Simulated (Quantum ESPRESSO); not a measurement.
# 1T-SnI2, 1 layer, stepped through biaxial strain, part 6 of 7

Wanted: a table for 1T-SnI2, 1 layer against biaxial strain, and what can be fitted to it.

Quantum ESPRESSO 7.5; plane-wave DFT, PBE, GBRV ultrasoft pseudopotentials.

So far. Step 6 (Bands along a path, -4 %): Along this path the valence top lies between K and Γ and the conduction bottom at Γ. Step 7 (Relaxing the ions, -3 %): The relaxation lowers the energy by 7 meV an atom.

## Step 9: Relaxation with pw.x, 3 %

m7.relax.in reads:

```
&control
  prefix = 'm7.relax'
  outdir = './out'
  pseudo_dir = './pseudo'
  nstep = 40
  forc_conv_thr = 0.0003
  calculation = 'relax'
  tstress = .true.
/
&system
  ibrav = 0
  nat = 3
  ntyp = 2
  ecutwfc = 50
  ecutrho = 250
  occupations = 'smearing'
  smearing = 'fd'
  degauss = 0.002
/
&electrons
  conv_thr = 1e-09
  mixing_beta = 0.4
  electron_maxstep = 120
  mixing_mode = 'plain'
/
&ions
/
ATOMIC_SPECIES
  I   126.9045  i_pbe_v1.uspp.F.UPF
  Sn  118.7100  sn_pbe_v1.4.uspp.F.UPF
CELL_PARAMETERS angstrom
  4.64236065089000 0.00000000000000 0.00000000000000
  -2.32118032596000 4.02040225686000 0.00000000000000
  0.00000000000000 0.00000000000000 16.78885438200000
ATOMIC_POSITIONS crystal
  I   0.666666666700 0.333333333300 0.387904190000
  Sn  0.000000000000 0.000000000000 0.500000000000
  I   0.333333333300 0.666666666700 0.612095810000
K_POINTS automatic
  6 6 1 0 0 0
```

Run with:

```
$ OMP_NUM_THREADS=1 mpirun -n 4 pw.x -nk 2 -in m7.relax.in > m7.relax.out
```

Log:

```text
[banner, memory and clock lines left out]
Program PWSCF v.7.5 starts
[...]
Message from routine setup:
[...]
number of electrons       =        28.00
     number of Kohn-Sham states=           18
     kinetic-energy cutoff     =      50.0000  Ry
     charge density cutoff     =     250.0000  Ry
[...]
number of k points=     7  Fermi-Dirac smearing, width (Ry)=  0.0020
[...]
Dense  grid:   140991 G-vectors     FFT dimensions: (  45,  45, 160)
[...]
negative rho (up, down):  1.786E-04 0.000E+00
     Starting wfcs are   17 randomized atomic wfcs +    1 random wfcs
[...]
negative rho (up, down):  1.734E-04 0.000E+00
[...]
estimated scf accuracy    <       0.28513830 Ry
[...]
negative rho (up, down):  1.849E-04 0.000E+00
[...]
estimated scf accuracy    <       0.03486245 Ry
[...]
negative rho (up, down):  1.940E-04 0.000E+00
[...]
estimated scf accuracy    <       0.00378271 Ry
[...]
negative rho (up, down):  2.020E-04 0.000E+00
[...]
estimated scf accuracy    <       0.00098953 Ry
[...]
negative rho (up, down):  2.070E-04 0.000E+00
[...]
estimated scf accuracy    <       0.00020989 Ry
[...]
negative rho (up, down):  2.093E-04 0.000E+00
[...]
estimated scf accuracy    <       0.00032422 Ry
[...]
negative rho (up, down):  2.105E-04 0.000E+00
[...]
estimated scf accuracy    <       0.00006507 Ry
[...]
negative rho (up, down):  2.113E-04 0.000E+00
[...]
estimated scf accuracy    <       0.00000441 Ry
[...]
negative rho (up, down):  2.119E-04 0.000E+00
[...]
estimated scf accuracy    <       0.00000051 Ry
[...]
negative rho (up, down):  2.124E-04 0.000E+00
[...]
estimated scf accuracy    <       0.00000012 Ry
[...]
negative rho (up, down):  2.127E-04 0.000E+00
[...]
estimated scf accuracy    <          9.2E-09 Ry
[...]
negative rho (up, down):  2.128E-04 0.000E+00
[...]
estimated scf accuracy    <          2.4E-09 Ry
[...]
negative rho (up, down):  2.129E-04 0.000E+00
[...]
estimated scf accuracy    <          2.8E-09 Ry
[...]
negative rho (up, down):  2.129E-04 0.000E+00
[...]
estimated scf accuracy    <          1.4E-09 Ry
[...]
negative rho (up, down):  2.130E-04 0.000E+00
[...]
the Fermi energy is    -1.3353 ev
!    total energy              =    -290.66219844 Ry
     estimated scf accuracy    <          3.6E-10 Ry
     smearing contrib. (-TS)   =       0.00000000 Ry
     internal energy E=F+TS    =    -290.66219844 Ry
[...]
one-electron contribution =    -467.97661877 Ry
     hartree contribution      =     241.45109842 Ry
     xc contribution           =    -139.63071664 Ry
     ewald contribution        =      75.49403855 Ry
     convergence has been achieved in  15 iterations
     negative rho (up, down):  2.130E-04 0.000E+00
[...]
Total force =     0.012370     Total SCF correction =     0.000036
[...]
negative rho (up, down):  2.130E-04 0.000E+00
[...]
negative rho (up, down):  2.140E-04 0.000E+00
[...]
negative rho (up, down):  2.138E-04 0.000E+00
[...]
estimated scf accuracy    <       0.00000277 Ry
[...]
negative rho (up, down):  2.137E-04 0.000E+00
[...]
estimated scf accuracy    <       0.00000058 Ry
[...]
negative rho (up, down):  2.136E-04 0.000E+00
[...]
estimated scf accuracy    <       0.00000006 Ry
[...]
negative rho (up, down):  2.136E-04 0.000E+00
[...]
estimated scf accuracy    <          3.1E-09 Ry
[...]
negative rho (up, down):  2.136E-04 0.000E+00
[...]
the Fermi energy is    -1.3392 ev
!    total energy              =    -290.66234683 Ry
     estimated scf accuracy    <          5.1E-10 Ry
     smearing contrib. (-TS)   =       0.00000000 Ry
     internal energy E=F+TS    =    -290.66234683 Ry
[...]
one-electron contribution =    -468.56935056 Ry
     hartree contribution      =     241.74982171 Ry
     xc contribution           =    -139.63296245 Ry
     ewald contribution        =      75.79014448 Ry
     convergence has been achieved in   5 iterations
     negative rho (up, down):  2.136E-04 0.000E+00
[...]
Total force =     0.011612     Total SCF correction =     0.000035
[...]
negative rho (up, down):  2.136E-04 0.000E+00
[...]
WARNING: bfgs curvature condition failed, Theta= 0.852
[...]
negative rho (up, down):  2.148E-04 0.000E+00
[...]
negative rho (up, down):  2.146E-04 0.000E+00
[...]
estimated scf accuracy    <       0.00000344 Ry
[...]
negative rho (up, down):  2.144E-04 0.000E+00
[...]
estimated scf accuracy    <       0.00000072 Ry
[...]
negative rho (up, down):  2.143E-04 0.000E+00
[...]
estimated scf accuracy    <       0.00000007 Ry
[...]
negative rho (up, down):  2.143E-04 0.000E+00
[...]
estimated scf accuracy    <          4.8E-09 Ry
[...]
negative rho (up, down):  2.142E-04 0.000E+00
[...]
estimated scf accuracy    <          8.7E-10 Ry
[...]
negative rho (up, down):  2.142E-04 0.000E+00
[...]
estimated scf accuracy    <          2.7E-11 Ry
[...]
negative rho (up, down):  2.142E-04 0.000E+00
[...]
the Fermi energy is    -1.3436 ev
!    total energy              =    -290.66249928 Ry
     estimated scf accuracy    <          8.4E-12 Ry
     smearing contrib. (-TS)   =       0.00000000 Ry
     internal energy E=F+TS    =    -290.66249928 Ry
[...]
one-electron contribution =    -469.22188198 Ry
     hartree contribution      =     242.07889860 Ry
     xc contribution           =    -139.63545357 Ry
     ewald contribution        =      76.11593767 Ry
     convergence has been achieved in   7 iterations
     negative rho (up, down):  2.142E-04 0.000E+00
[...]
Total force =     0.010787     Total SCF correction =     0.000007
[...]
negative rho (up, down):  2.142E-04 0.000E+00
[...]
negative rho (up, down):  2.168E-04 0.000E+00
[...]
negative rho (up, down):  2.161E-04 0.000E+00
[...]
estimated scf accuracy    <       0.00000727 Ry
[...]
negative rho (up, down):  2.157E-04 0.000E+00
[...]
estimated scf accuracy    <       0.00000148 Ry
[...]
negative rho (up, down):  2.155E-04 0.000E+00
[...]
estimated scf accuracy    <       0.00000016 Ry
[...]
negative rho (up, down):  2.154E-04 0.000E+00
[...]
estimated scf accuracy    <       0.00000001 Ry
[...]
negative rho (up, down):  2.153E-04 0.000E+00
[...]
estimated scf accuracy    <          2.6E-09 Ry
[...]
negative rho (up, down):  2.153E-04 0.000E+00
[...]
estimated scf accuracy    <          9.2E-11 Ry
[...]
negative rho (up, down):  2.153E-04 0.000E+00
[...]
estimated scf accuracy    <          3.4E-11 Ry
[...]
negative rho (up, down):  2.153E-04 0.000E+00
[...]
the Fermi energy is    -1.3500 ev
!    total energy              =    -290.66270660 Ry
     estimated scf accuracy    <          2.0E-12 Ry
     smearing contrib. (-TS)   =      -0.00000000 Ry
     internal energy E=F+TS    =    -290.66270660 Ry
[...]
one-electron contribution =    -470.20047555 Ry
     hartree contribution      =     242.57220067 Ry
     xc contribution           =    -139.63920462 Ry
     ewald contribution        =      76.60477291 Ry
     convergence has been achieved in   8 iterations
     negative rho (up, down):  2.153E-04 0.000E+00
[...]
Total force =     0.009522     Total SCF correction =     0.000002
[...]
negative rho (up, down):  2.153E-04 0.000E+00
[...]
negative rho (up, down):  2.210E-04 0.000E+00
[...]
negative rho (up, down):  2.192E-04 0.000E+00
[...]
estimated scf accuracy    <       0.00001589 Ry
[...]
negative rho (up, down):  2.183E-04 0.000E+00
[...]
estimated scf accuracy    <       0.00000310 Ry
[...]
negative rho (up, down):  2.178E-04 0.000E+00
[...]
estimated scf accuracy    <       0.00000035 Ry
[...]
negative rho (up, down):  2.175E-04 0.000E+00
[...]
estimated scf accuracy    <       0.00000002 Ry
[...]
negative rho (up, down):  2.174E-04 0.000E+00
[...]
estimated scf accuracy    <          4.0E-09 Ry
[...]
negative rho (up, down):  2.173E-04 0.000E+00
[...]
estimated scf accuracy    <          1.1E-10 Ry
[...]
negative rho (up, down):  2.173E-04 0.000E+00
[...]
estimated scf accuracy    <          5.5E-11 Ry
[...]
negative rho (up, down):  2.173E-04 0.000E+00
[...]
estimated scf accuracy    <          1.2E-10 Ry
[...]
negative rho (up, down):  2.172E-04 0.000E+00
[...]
the Fermi energy is    -1.3598 ev
!    total energy              =    -290.66296875 Ry
     estimated scf accuracy    <          3.0E-12 Ry
     smearing contrib. (-TS)   =      -0.00000000 Ry
     internal energy E=F+TS    =    -290.66296875 Ry
[...]
one-electron contribution =    -471.66872191 Ry
     hartree contribution      =     243.31227845 Ry
     xc contribution           =    -139.64486204 Ry
     ewald contribution        =      77.33833676 Ry
     convergence has been achieved in   9 iterations
     negative rho (up, down):  2.172E-04 0.000E+00
[...]
Total force =     0.007601     Total SCF correction =     0.000004
[...]
negative rho (up, down):  2.172E-04 0.000E+00
[...]
negative rho (up, down):  2.282E-04 0.000E+00
[...]
negative rho (up, down):  2.249E-04 0.000E+00
[...]
estimated scf accuracy    <       0.00003168 Ry
[...]
negative rho (up, down):  2.232E-04 0.000E+00
[...]
estimated scf accuracy    <       0.00000465 Ry
[...]
negative rho (up, down):  2.222E-04 0.000E+00
[...]
estimated scf accuracy    <       0.00000077 Ry
[...]
negative rho (up, down):  2.216E-04 0.000E+00
[...]
estimated scf accuracy    <       0.00000003 Ry
[...]
negative rho (up, down):  2.213E-04 0.000E+00
[...]
estimated scf accuracy    <          8.4E-09 Ry
[...]
negative rho (up, down):  2.212E-04 0.000E+00
[...]
estimated scf accuracy    <          6.7E-10 Ry
[...]
negative rho (up, down):  2.211E-04 0.000E+00
[...]
estimated scf accuracy    <          5.2E-11 Ry
[...]
negative rho (up, down):  2.210E-04 0.000E+00
[...]
the Fermi energy is    -1.3747 ev
!    total energy              =    -290.66325121 Ry
     estimated scf accuracy    <          1.1E-11 Ry
     smearing contrib. (-TS)   =      -0.00000000 Ry
     internal energy E=F+TS    =    -290.66325121 Ry
[...]
one-electron contribution =    -473.87184977 Ry
     hartree contribution      =     244.42269436 Ry
     xc contribution           =    -139.65342241 Ry
     ewald contribution        =      78.43932662 Ry
     convergence has been achieved in   8 iterations
     negative rho (up, down):  2.210E-04 0.000E+00
[...]
Total force =     0.004691     Total SCF correction =     0.000004
[...]
negative rho (up, down):  2.210E-04 0.000E+00
[...]
negative rho (up, down):  2.399E-04 0.000E+00
[...]
negative rho (up, down):  2.332E-04 0.000E+00
[...]
estimated scf accuracy    <       0.00006846 Ry
[...]
negative rho (up, down):  2.300E-04 0.000E+00
[...]
estimated scf accuracy    <       0.00000993 Ry
[...]
negative rho (up, down):  2.283E-04 0.000E+00
[...]
estimated scf accuracy    <       0.00000167 Ry
[...]
negative rho (up, down):  2.274E-04 0.000E+00
[...]
estimated scf accuracy    <       0.00000010 Ry
[...]
negative rho (up, down):  2.269E-04 0.000E+00
[...]
estimated scf accuracy    <       0.00000002 Ry
[...]
negative rho (up, down):  2.266E-04 0.000E+00
[...]
estimated scf accuracy    <          2.9E-10 Ry
[...]
negative rho (up, down):  2.265E-04 0.000E+00
[...]
estimated scf accuracy    <          5.9E-11 Ry
[...]
negative rho (up, down):  2.262E-04 0.000E+00
[...]
the Fermi energy is    -1.3976 ev
!    total energy              =    -290.66342166 Ry
     estimated scf accuracy    <          1.5E-11 Ry
     smearing contrib. (-TS)   =      -0.00000000 Ry
     internal energy E=F+TS    =    -290.66342166 Ry
[...]
one-electron contribution =    -477.17767567 Ry
     hartree contribution      =     246.08861825 Ry
     xc contribution           =    -139.66643325 Ry
     ewald contribution        =      80.09206900 Ry
     convergence has been achieved in   8 iterations
     negative rho (up, down):  2.262E-04 0.000E+00
[...]
Total force =     0.000242     Total SCF correction =     0.000006
[...]
negative rho (up, down):  2.262E-04 0.000E+00
[...]
negative rho (up, down):  2.268E-04 0.000E+00
[...]
negative rho (up, down):  2.267E-04 0.000E+00
[...]
estimated scf accuracy    <       0.00000022 Ry
[...]
negative rho (up, down):  2.266E-04 0.000E+00
[...]
estimated scf accuracy    <       0.00000004 Ry
[...]
negative rho (up, down):  2.266E-04 0.000E+00
[...]
estimated scf accuracy    <          5.0E-09 Ry
[...]
negative rho (up, down):  2.265E-04 0.000E+00
[...]
estimated scf accuracy    <          3.8E-10 Ry
[...]
negative rho (up, down):  2.265E-04 0.000E+00
[...]
estimated scf accuracy    <          7.7E-11 Ry
[...]
negative rho (up, down):  2.265E-04 0.000E+00
[...]
the Fermi energy is    -1.3989 ev
!    total energy              =    -290.66342211 Ry
     estimated scf accuracy    <          1.6E-12 Ry
     smearing contrib. (-TS)   =      -0.00000000 Ry
     internal energy E=F+TS    =    -290.66342211 Ry
[...]
one-electron contribution =    -477.35793511 Ry
     hartree contribution      =     246.17946596 Ry
     xc contribution           =    -139.66714736 Ry
     ewald contribution        =      80.18219440 Ry
     convergence has been achieved in   6 iterations
     negative rho (up, down):  2.265E-04 0.000E+00
[...]
Total force =     0.000003     Total SCF correction =     0.000000
[...]
negative rho (up, down):  2.265E-04 0.000E+00
[...]
```

Elapsed: 2 min, on 4 MPI ranks of Arm Neoverse V1, shared host; peak memory 0.77 GiB; 8.1 min of CPU time.

Relaxation path:

```
step  energy less that of the first step (eV)  largest force (eV/Å)
   1                                   0.0000                0.2249
   2                                  -0.0020                0.2111
   3                                  -0.0041                0.1961
   4                                  -0.0069                0.1731
   5                                  -0.0105                0.1382
   6                                  -0.0143                0.0853
   7                                  -0.0166                0.0044
   8                                  -0.0166                0.0001
```

The atoms that moved most (Å):

```
atom     dx     dy      dz  length
  I3  0.000  0.000  -0.073   0.073
  I1  0.000  0.000   0.073   0.073
```

The relaxed structure:

```xyz
3
Lattice="4.6424 0.0000 0.0000 -2.3212 4.0204 0.0000 0.0000 0.0000 16.7889" Properties=species:S:1:pos:R:3
I     2.3212    1.3401    6.5856
Sn    0.0000    0.0000    8.3944
I     0.0000    2.6803   10.2032
```

The relaxation lowers the energy by 6 meV an atom.

This step gave:

| Property | Result |
| --- | --- |
| free energy | -3954.6773 eV |
| Fermi energy | -1.399 eV |

## Step 10: Self-consistent run, 3 %

m7.scf.in reads:

```
&control
  prefix = 'm7.scf'
  outdir = './out'
  pseudo_dir = './pseudo'
  calculation = 'scf'
  tprnfor = .true.
/
&system
  ibrav = 0
  nat = 3
  ntyp = 2
  ecutwfc = 40
  ecutrho = 200
  occupations = 'smearing'
  smearing = 'fd'
  degauss = 0.002
  nbnd = 18
/
&electrons
  conv_thr = 1e-09
  mixing_beta = 0.4
  electron_maxstep = 120
  mixing_mode = 'plain'
/
ATOMIC_SPECIES
  I   126.9045  i_pbe_v1.uspp.F.UPF
  Sn  118.7100  sn_pbe_v1.4.uspp.F.UPF
CELL_PARAMETERS angstrom
  4.64236065089000 0.00000000000000 0.00000000000000
  -2.32118032596000 4.02040225686000 0.00000000000000
  0.00000000000000 0.00000000000000 16.78885438200000
ATOMIC_POSITIONS crystal
  I   0.666666666700 0.333333333300 0.392262887200
  Sn  0.000000000000 0.000000000000 0.500000000000
  I   0.333333333300 0.666666666700 0.607737112800
K_POINTS automatic
  6 6 1 0 0 0
```

Run with:

```
$ OMP_NUM_THREADS=1 mpirun -n 4 pw.x -nk 2 -in m7.scf.in > m7.scf.out
```

Log:

```text
[banner, memory and clock lines left out]
Program PWSCF v.7.5 starts
[...]
Message from routine setup:
[...]
number of electrons       =        28.00
     number of Kohn-Sham states=           18
     kinetic-energy cutoff     =      40.0000  Ry
     charge density cutoff     =     200.0000  Ry
[...]
number of k points=     7  Fermi-Dirac smearing, width (Ry)=  0.0020
[...]
Dense  grid:   101099 G-vectors     FFT dimensions: (  40,  40, 144)
[...]
negative rho (up, down):  1.717E-04 0.000E+00
     Starting wfcs are   17 randomized atomic wfcs +    1 random wfcs
[...]
negative rho (up, down):  9.717E-05 0.000E+00
[...]
estimated scf accuracy    <       0.28157119 Ry
[...]
negative rho (up, down):  6.980E-05 0.000E+00
[...]
estimated scf accuracy    <       0.03303879 Ry
[...]
negative rho (up, down):  5.802E-05 0.000E+00
[...]
estimated scf accuracy    <       0.00311313 Ry
[...]
negative rho (up, down):  5.960E-05 0.000E+00
[...]
estimated scf accuracy    <       0.00088625 Ry
[...]
negative rho (up, down):  6.007E-05 0.000E+00
[...]
estimated scf accuracy    <       0.00015731 Ry
[...]
negative rho (up, down):  5.851E-05 0.000E+00
[...]
estimated scf accuracy    <       0.00017931 Ry
[...]
negative rho (up, down):  5.822E-05 0.000E+00
[...]
estimated scf accuracy    <       0.00007117 Ry
[...]
negative rho (up, down):  5.837E-05 0.000E+00
[...]
estimated scf accuracy    <       0.00001432 Ry
[...]
negative rho (up, down):  5.857E-05 0.000E+00
[...]
estimated scf accuracy    <       0.00000020 Ry
[...]
negative rho (up, down):  5.877E-05 0.000E+00
[...]
estimated scf accuracy    <       0.00000037 Ry
[...]
negative rho (up, down):  5.891E-05 0.000E+00
[...]
estimated scf accuracy    <       0.00000004 Ry
[...]
negative rho (up, down):  5.897E-05 0.000E+00
[...]
estimated scf accuracy    <          9.1E-09 Ry
[...]
negative rho (up, down):  5.899E-05 0.000E+00
[...]
estimated scf accuracy    <          3.2E-09 Ry
[...]
negative rho (up, down):  5.905E-05 0.000E+00
[...]
the Fermi energy is    -1.3972 ev
!    total energy              =    -290.65711618 Ry
     estimated scf accuracy    <          2.2E-10 Ry
     smearing contrib. (-TS)   =      -0.00000000 Ry
     internal energy E=F+TS    =    -290.65711618 Ry
[...]
one-electron contribution =    -477.35295112 Ry
     hartree contribution      =     246.18184426 Ry
     xc contribution           =    -139.66820372 Ry
     ewald contribution        =      80.18219439 Ry
     convergence has been achieved in  14 iterations
     negative rho (up, down):  5.905E-05 0.000E+00
[...]
Total force =     0.000036     Total SCF correction =     0.000008
[...]
```

Run time: 16 s. Hardware: 4 MPI ranks; peak memory 0.59 GiB.

This step gave:

```
free energy                          : -3954.5915 eV
Fermi energy                         : -1.397 eV
valence top, on the run's zero       : -2.277 eV
conduction bottom, on the run's zero : -0.2680 eV
gap by band count                    : 2.009 eV
```

(Continued in part 7 of 7.)

[Logs are printed without paths, hosts, clocks, repeated set-up lines and the standing remarks that a program may print on its own settings, such as how far it seeks lower states.]

[Hosts, paths, dates, database ids (printed as entryN), source tags and the programs' standing remarks are cut or masked in the printed files.]

[Maps of the electrostatic potential energy from the unnamed code leave out the sawtooth potential of an applied field or a dipole correction, so their vacuum need not be flat; planar profiles and work functions include it.]
